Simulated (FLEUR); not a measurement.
# Collinear magnetic orders of Ir/2 ML Ni on Ir(111), fcc site, 3 substrate layers with FLEUR, part 3 of 3

Does Ir/2 ML Ni on Ir(111), fcc site, 3 substrate layers prefer parallel or opposed moments?

FLEUR MaX-R8.1; PBE; all-electron FLAPW film, Dirac cores, scalar-relativistic bands.

So far, largest spin moment in the muffin-tin sphere (μB): step 2 (start 1: ferro ++) 0.724; step 3 (start 2: antiferro +-) 0.508.

### 6. Spin–orbit coupling, moments along z

Level of this step: PBE; all-electron FLAPW film, Dirac cores, scalar-relativistic bands with spin-orbit coupling (FLEUR).

Spin–orbit coupling ties the spins to the lattice and lets orbital moments form.

A new self-consistent run of the start ferro ++, with the moments along z.

inp.xml

```
<?xml version="1.0" encoding="UTF-8" standalone="no"?>
<fleurInput fleurInputVersion="0.39">
   <comment>
      NiIr2
   </comment>
   <calculationSetup>
      <cutoffs Kmax="3.68" Gmax="11.0" GmaxXC="11.0" numbands="216"/>
      <scfLoop itmax="120" minDistance="0.00002" maxIterBroyd="15" imix="Anderson" alpha="0.03" precondParam="0.0" spinf="2.0" sdNocoIR="T"/>
      <coreElectrons ctail="T" frcor="F" kcrel="0" coretail_lmax="0"/>
      <xcFunctional name="pbe" relativisticCorrections="F"/>
      <magnetism jspins="2"/>
      <soc l_soc="T" theta="0.0" phi="0.0" spav="F"/>
      <expertModes spex="0" secvar="F"/>
      <geometryOptimization l_f="F" forcealpha="1.0" forcemix="BFGS" epsdisp="0.00001" epsforce="0.00001"/>
      <ldaU l_linMix="F" mixParam="0.05" spinf="1.0"/>
   </calculationSetup>
   <cell>
      <bzIntegration valenceElectrons="96.0" mode="hist" fermiSmearingEnergy="0.00036749">
         <kPointListSelection listName="default-1"/>
         <xi:include xmlns:xi="http://www.w3.org/2001/XInclude" href="kpts.xml"> </xi:include>
      </bzIntegration>
      <xi:include xmlns:xi="http://www.w3.org/2001/XInclude" href="sym.xml"> </xi:include>
      <filmLattice scale="1.0" dVac="25.48" dTilda="27.98">
         <bravaisMatrixFilm>
            <row-1>    5.1193957998309152     0.0000001793917010</row-1>
            <row-2>   -2.5596980552698421     4.4335267249784467</row-2>
         </bravaisMatrixFilm>
         <vacuumEnergyParameters vacuum="1" spinUp="-.25" spinDown="-.25"/>
         <vacuumEnergyParameters vacuum="2" spinUp="-.25" spinDown="-.25"/>
      </filmLattice>
   </cell>
   <atomSpecies>
      <species name="Iridium (Ir)" element="Ir" atomicNumber="77">
         <mtSphere radius="2.43" gridPoints="1039" logIncrement="0.0131"/>
         <atomicCutoffs lmax="6" lnonsphr="6"/>
         <electronConfig flipSpins="F">
            <coreConfig>(1s1/2) (2s1/2) (2p1/2) (2p3/2) (3s1/2) (3p1/2) (3p3/2) (4s1/2) (3d3/2) (3d5/2) (4p1/2) (4p3/2) (5s1/2) (4d3/2) (4d5/2) (4f5/2) (4f7/2)</coreConfig>
            <valenceConfig>(5p1/2) (5p3/2) (6s1/2) (5d3/2) (5d5/2)</valenceConfig>
            <stateOccupation state="(5d3/2)" spinUp="1.400000" spinDown="1.400000"/>
            <stateOccupation state="(5d5/2)" spinUp="2.100000" spinDown="2.100000"/>
         </electronConfig>
         <energyParameters s="6" p="6" d="5" f="5"/>
         <lo type="SCLO" l="1" n="5" eDeriv="0"/>
      </species>
      <species name="Nickel (Ni1.001" element="Ni" atomicNumber="28">
         <mtSphere radius="2.23" gridPoints="955" logIncrement="0.0131"/>
         <atomicCutoffs lmax="6" lnonsphr="6"/>
         <electronConfig flipSpins="F">
            <coreConfig>(1s1/2) (2s1/2) (2p1/2) (2p3/2)</coreConfig>
            <valenceConfig>(3s1/2) (3p1/2) (3p3/2) (4s1/2) (3d3/2) (3d5/2)</valenceConfig>
            <stateOccupation state="(3d3/2)" spinUp="1.6" spinDown="1.6"/>
            <stateOccupation state="(3d5/2)" spinUp="2.9005" spinDown="1.8995"/>
         </electronConfig>
         <energyParameters s="4" p="4" d="3" f="4"/>
         <lo type="SCLO" l="0" n="3" eDeriv="0"/>
         <lo type="SCLO" l="1" n="3" eDeriv="0"/>
      </species>
   </atomSpecies>
   <atomGroups>
      <atomGroup species="Iridium (Ir)">
         <filmPos label="                   1">.0000000000 .0000000000 -9.9103252818</filmPos>
         <force calculate="T" relaxXYZ="TTT"/>
      </atomGroup>
      <atomGroup species="Iridium (Ir)">
         <filmPos label="                   2">-1.000/3.000 1.000/3.000 -5.7303692173</filmPos>
         <force calculate="T" relaxXYZ="TTT"/>
      </atomGroup>
      <atomGroup species="Iridium (Ir)">
         <filmPos label="                   3">1.000/3.000 -1.000/3.000 -1.5504131528</filmPos>
         <force calculate="T" relaxXYZ="TTT"/>
      </atomGroup>
      <atomGroup species="Nickel (Ni1.001">
         <filmPos label="                   4">.0000000000 .0000000000 2.3615074229</filmPos>
         <force calculate="T" relaxXYZ="TTT"/>
      </atomGroup>
      <atomGroup species="Nickel (Ni1.001">
         <filmPos label="                   5">-1.000/3.000 1.000/3.000 5.9984509829</filmPos>
         <force calculate="T" relaxXYZ="TTT"/>
      </atomGroup>
      <atomGroup species="Iridium (Ir)">
         <filmPos label="                   6">1.000/3.000 -1.000/3.000 9.9103252818</filmPos>
         <force calculate="T" relaxXYZ="TTT"/>
      </atomGroup>
   </atomGroups>
   <output dos="F" band="F" slice="F">
      <bandDOS minEnergy="-.5*Htr" maxEnergy="0.5*Htr" sigma="0.015" storeEVData="T"/>
      <plotting iplot="0" polar="F">
         <plot TwoD="T" vec1="  1.0  0.0  0.0" vec2="  0.0  1.0  0.0" vec3="  0.0  0.0  1.0" zero="  0.0  0.0 -0.5" file="plot"/>
      </plotting>
      <moessbauerParams electricFieldGradient="F" isomerShift="F" coreHyperfine="F" valenceHyperfine="F"/>
   </output>
</fleurInput>
```

crystal.txt

```
NiIr2
&input film=T cartesian=F /
2.70906759090  0.00000009493  0.00000000000
-1.35453387766  2.34612130682  0.00000000000
0.00000000000  0.00000000000  1.00000000000
1.8897261246
1.0 1.0 1.0

6
77 0.00000000000  0.00000000000  -9.91032528178
77 0.66666666667  0.33333333333  -5.73036921730
77 0.33333333333  0.66666666667  -1.55041315282
28 0.00000000000  0.00000000000  2.36150742287 : 1.001
28 0.66666666667  0.33333333333  5.99845098294 : 1.001
77 0.33333333333  0.66666666667  9.91032528178

&soc 0.0000000 0.0000000 /
&kpt div1=12 div2=12 div3=1 gamma=T /
```

Command:

```console
OMP_NUM_THREADS=1 inpgen -f crystal.txt > inpgen.log  # inp.xml is then edited as shown
OMP_NUM_THREADS=1 mpirun -n 8 fleur_MPI > fleur.log
```

Output:

```text
[banner, memory and clock lines left out]
Welcome to FLEUR        (www.flapw.de)
      MaX-Release 8.1          (www.max-centre.eu)

 ========== k-point set info ==========
 Selected k-point list: default-1
 k-point list type: mesh
 0 x 0 x 0
 Number of k points: 56

 [... set-up left out ...]
 Iteration:     1   Distance:      31.22861657 me/bohr^3
 Iteration:     2   Distance:      39.06286320 me/bohr^3
 Iteration:     3   Distance:      38.07814743 me/bohr^3
 Iteration:     4   Distance:      18.91645394 me/bohr^3
 Iteration:     5   Distance:      21.47675895 me/bohr^3
 Iteration:     6   Distance:      16.69805764 me/bohr^3
 Iteration:     7   Distance:      13.60673607 me/bohr^3
 Iteration:     8   Distance:      11.40932574 me/bohr^3
 Iteration:     9   Distance:      11.74055427 me/bohr^3
 Iteration:    10   Distance:       7.98205344 me/bohr^3
[... 60 iterations left out ...]
 Iteration:    71   Distance:       0.00009081 me/bohr^3
 Iteration:    72   Distance:       0.00025211 me/bohr^3
 Iteration:    73   Distance:       0.00032159 me/bohr^3
 Iteration:    74   Distance:       0.00019593 me/bohr^3
 Iteration:    75   Distance:       0.00005687 me/bohr^3
 Iteration:    76   Distance:       0.00005993 me/bohr^3
 Iteration:    77   Distance:       0.00003820 me/bohr^3
 Iteration:    78   Distance:       0.00002922 me/bohr^3
 Iteration:    79   Distance:       0.00003716 me/bohr^3
 Iteration:    80   Distance:       0.00001908 me/bohr^3

 ********************************************************************
 Run finished successfully
 Stop message:
   all done
 ********************************************************************

--- out.xml (last complete iteration) ---
<iteration numberForCurrentRun="   80" overallNumber="   80">
         [... left out ...]
         <bandgap value="0.0017125425" units="eV"/>
         <sumValenceSingleParticleEnergies value="-112.5842781472" units="Htr"/>
         <FermiEnergy value="-0.2010901349" units="Htr"/>
         [... left out ...]
         <magneticMomentsInMTSpheres units="muBohr">
            <globalMagMoment atomType="1" vec="0.00000   0.00000   0.00624"/>
            <globalMagMoment atomType="2" vec="0.00000   0.00000  -0.00301"/>
            <globalMagMoment atomType="3" vec="0.00000   0.00000   0.08437"/>
            <globalMagMoment atomType="4" vec="0.00000   0.00000   0.55654"/>
            <globalMagMoment atomType="5" vec="0.00000   0.00000   0.68711"/>
            <globalMagMoment atomType="6" vec="0.00000   0.00000   0.25039"/>
         </magneticMomentsInMTSpheres>
         <orbitalMomentsInMTSpheres units="muBohr">
            <globalMagMoment atomType="1" vec="0.00000   0.00000   0.00331"/>
            <globalMagMoment atomType="2" vec="0.00000   0.00000  -0.00698"/>
            <globalMagMoment atomType="3" vec="0.00000   0.00000   0.00899"/>
            <globalMagMoment atomType="4" vec="0.00000   0.00000   0.06580"/>
            <globalMagMoment atomType="5" vec="0.00000   0.00000   0.07168"/>
            <globalMagMoment atomType="6" vec="0.00000   0.00000   0.00429"/>
         </orbitalMomentsInMTSpheres>
         [... left out ...]
         <totalEnergy value="   -74474.3377006634" units="Htr">
            <sumOfEigenvalues value="   -45801.8320449967">
               <coreElectrons value="-45689.2477668495"/>
               <valenceElectrons value="-112.5842781472"/>
            </sumOfEigenvalues>
            <densityCoulombPotentialIntegral value="-128318.9946069530"/>
            <densityEffectivePotentialIntegral value="-130311.8958855643"/>
            <chargeDenXCDenIntegral value="-1523.8409981544"/>
            <FockExchangeEnergyValence value="0.0000000000"/>
            <FockExchangeEnergyCore value="0.0000000000"/>
         [... left out ...]
            <atomTypeDependentContributions atomType="4">
[... rest left out ...]
```

Elapsed: 8 min, on 8 MPI ranks of AMD EPYC 9B45 (Zen 5), shared host; peak memory 1.5 GiB; 64 min of CPU time.

Spin moment in the muffin-tin sphere by atom:

| atom | spin moment in the muffin-tin sphere (μB) |
| --- | --- |
| Ir1 | 0.006 |
| Ir2 | -0.003 |
| Ir3 | 0.084 |
| Ni4 | 0.556 |
| Ni5 | 0.687 |
| Ir6 | 0.250 |

Read from the output:

| Property | Result |
| --- | --- |
| free energy | -2026549.9716 eV |
| program's band gap on this mesh (in a metal only a level spacing) | 0.001713 eV |
| magnetization | 1.547 μB |
| final state | ferromagnetic |
| orbital moment along the spin | 0.07168 μB |

Orbital moment in the sphere, along the spin axis by atom:

| atom | orbital moment in the sphere, along the spin axis (μB) |
| --- | --- |
| Ir1 | 0.0033 |
| Ir2 | -0.0070 |
| Ir3 | 0.0090 |
| Ni4 | 0.0658 |
| Ni5 | 0.0717 |
| Ir6 | 0.0043 |

### 7. Summary of results

| Property | Result |
| --- | --- |
| lowest state found | ferromagnetic (typed ferro ++) |
| largest site spin moment | 0.724 μB |
| next finished state | ferrimagnetic, 19.2 meV a seeded atom higher |
| energy gained by spin polarisation | 31.2 meV a seeded atom |
| orbital moment on the atom of largest spin, along its spin (spin–orbit run) | 0.0717 μB |

What this shows: The lowest state found is ferromagnetic, reached from the start ferro ++, with moments up to 0.724 μB. The next finished state costs 19 meV a seeded atom. The orbital moment is parallel to the spin, as Hund's third rule has it for a shell over half filled. This is the lowest of 3 finished starts, no proof of the ground state. A substrate of 3 unrelaxed layers is a model; thickness and relaxation can move these numbers.

[Logs and program files are shortened in this print: banners, set-up blocks, solver, clock and traceback lines can be left out without a mark of their own.]

[Logs are printed without paths, hosts, clocks, repeated set-up lines and the standing remarks that a program may print on its own settings, such as how far it seeks lower states.]

[Hosts, paths, dates, database ids (printed as entryN), source tags and the programs' standing remarks are cut or masked in the printed files.]

[Where a cell is said to come from a database of computed structures, the database is the Materials Project.]
